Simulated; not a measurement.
## Twisted h-AlN/h-SiC alternating trilayer, 46.83° (114 atoms): a reference run and its variants

The cell holds 114 atoms: 38 Al, 38 N, 19 Si and 19 C. Its edges and angles: a = 13.578 Å, b = 13.578 Å, c = 20.350 Å, α = 90.0°, β = 90.0°, γ = 120.0°. It derives from AlN and SiC. h-AlN (a = 3.13 Å) under h-SiC (a = 3.1 Å), alternating trilayer, commensurate cell of 19 unit cells a layer, twist 46.83 deg, both strained to the mean lattice constant; facing planes 3.16, 3.19 Å apart; 14 Å of vacuum; layers as built, displaced by a Gaussian of 0.01 Å. Regions: layer 1, 38 atoms (19 Al and 19 N); layer 2, 38 atoms (19 Si and 19 C); layer 3, 38 atoms (19 Al and 19 N). Vacuum lies along c.

Geometry: as in the input.

Reference run: Kohn-Sham DFT, PBE+D3(BJ), PAW (set soft_2), plane waves, cutoff 420 eV, Γ point, gaussian smearing of 0.05 eV.

```
r.m.s. force component                           : 0.3421 eV/Å
gap (highest filled to lowest empty level) : 1.972 eV
SCF cycles                                       : 9
time                                             : 42 s on 4 threads of AMD EPYC 7R43, shared host
```

Variants, in no order:
A. functional LDA (no dispersion)
B. cutoff 200 eV
C. cutoff 350 eV
D. k-mesh 2×2×1
E. rPW86 exchange with PBE correlation+rVV10

**Question.** Rank the variants by how far their forces lie from the reference's, least first.

C, D, A, B, E.

```csv
variant,"Δ force, r.m.s. (meV/Å)",share of r.m.s. force (%)
C. cutoff 350 eV,2.10,0.615
D. k-mesh 2×2×1,9.54,2.79
A. functional LDA (no dispersion),18.7,5.48
B. cutoff 200 eV,42.7,12.5
E. rPW86 exchange with PBE correlation+rVV10,71.0,20.8
```

[Logs are printed without paths, hosts, clocks, repeated set-up lines and the standing remarks that a program may print on its own settings, such as how far it seeks lower states.]

[Hosts, paths, dates, database ids (printed as entryN), source tags and the programs' standing remarks are cut or masked in the printed files.]
